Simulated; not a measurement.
## 2H-LaBr2 bilayer (AA) in a perpendicular field

The cell holds 6 atoms: 4 Br and 2 La. Its edges and angles: a = 4.078 Å, b = 4.078 Å, c = 29.434 Å, α = 90.0°, β = 90.0°, γ = 120.0°. Regions: layer 1: 2H-LaBr2, 3 atoms (2 Br and 1 La); layer 2: 2H-LaBr2, 3 atoms (2 Br and 1 La). Vacuum lies along c.

```xyz
6
Lattice="4.0776 0.0000 0.0000 -2.0388 3.5313 0.0000 0.0000 0.0000 29.4338" Properties=species:S:1:pos:R:3
Br    0.0000    2.3542    9.0000
La    0.0000    0.0000   10.9337
Br    0.0000    2.3542   12.8610
Br    0.0000    2.3542   16.5727
La    0.0000    0.0000   18.5001
Br    0.0000    2.3542   20.4338
```

- method: plane-wave DFT, PBE-D3(BJ), built-in PAW (and 2 further levels or steps)
- program: unnamed code
- settings of one run: cutoff 420 eV, 12×12×1 k-mesh, smearing width 0.02585 eV, collinear spin, 2 layers, stack 2H-LaBr2 bilayer (AA), PAW set soft 2, starting moments 0.02 0.35 0.02 -0.02 -0.35 -0.02 μB
- cost: 11 runs, 17 min in all on 4 threads of Intel Xeon Platinum 8259CL at 2.50GHz (Skylake/Cascade Lake), shared host (the runs of this entry)
- notes: The run is spin-polarised, with a total moment of 0.00 μB a cell (absolute 2.03). The program’s warnings: xc potential rough in thin density. Semilocal functionals give gaps that are too small, and excitons are not included. Spin-orbit coupling is left out, which matters for the bands of elements this heavy.
- gap without field: 0.569 eV
- ionisation energy, upper face: 4.14 eV
- electron affinity, upper face: 3.57 eV
- equivalent conductor thickness, atoms held: 10.7 Å
- equivalent conductor thickness, atoms relaxed: 11.1 Å

The induced dipole equals that of a perfect conductor 10.71 Å thick, while the outer atoms lie 11.43 Å apart; an out-of-plane ε follows only once a thickness t is chosen, by 1 − 1/ε = 10.71 Å / t. The gap goes from 0.57 eV to 0.07 eV at 0.35 V/Å.

[Logs are printed without paths, hosts, clocks, repeated set-up lines and the standing remarks that a program may print on its own settings, such as how far it seeks lower states.]

[Hosts, paths, dates, database ids (printed as entryN), source tags and the programs' standing remarks are cut or masked in the printed files.]

[Maps of the electrostatic potential energy from the program leave out the sawtooth potential of an applied field or a dipole correction, so their vacuum need not be flat; planar profiles and work functions include it.]
